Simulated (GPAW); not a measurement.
Records of electronic-structure calculations.

**Screening of a field by a 7-layer slab of Sc(0001)**

The cell holds 7 atoms: 7 Sc. Cell: a = 3.310 Å, b = 3.310 Å, c = 31.828 Å, α = 90.0°, β = 90.0°, γ = 60.0°. Vacuum lies along c.

- method: GPAW, PAW setups; slab in vacuum (and 2 further levels or steps)
- program: GPAW 26.7.0
- settings of one run: mode pw, cutoff 400 eV, PBE, k mesh (11, 11), fermi-dirac smearing, smearing width 0.1 eV, nbands 160, dipole on, probe 5.8 Å
- cost: 10 runs, 2.5 h in all on 1 thread of Intel Xeon 6975P-C (Granite Rapids), shared host (the runs of this entry)
- notes: The in-plane lattice was kept as typed, which isn’t the functional’s own and leaves some strain; spin-orbit coupling and temperature are left out.
- work function, upper and lower face: 3.600 and 3.652 eV
- dipole along the normal: 0.00278 e Å
- induced dipole per field: 1.09 e Å per V/Å
- out-of-plane polarisability per area, α/(ε0 A): 20.8 Å

The field induces 1.09 e Å per V/Å, a polarisable thickness α/(ε0 A) of 20.8 Å beside 15.6 Å between the outermost nuclei. A perfect conductor would give the distance between its two image planes; a dielectric of thickness t gives t(1 - 1/ε). The two faces differ by 0.052 eV, the step that the slab's dipole makes (e p/(ε0 A) gives 0.053 eV), so the dipole layer is needed. The lowest atoms were held at bulk positions, which alone makes the faces unlike.

[Hosts, paths, dates, database ids (printed as entryN), source tags and the programs' standing remarks are cut or masked in the printed files.]
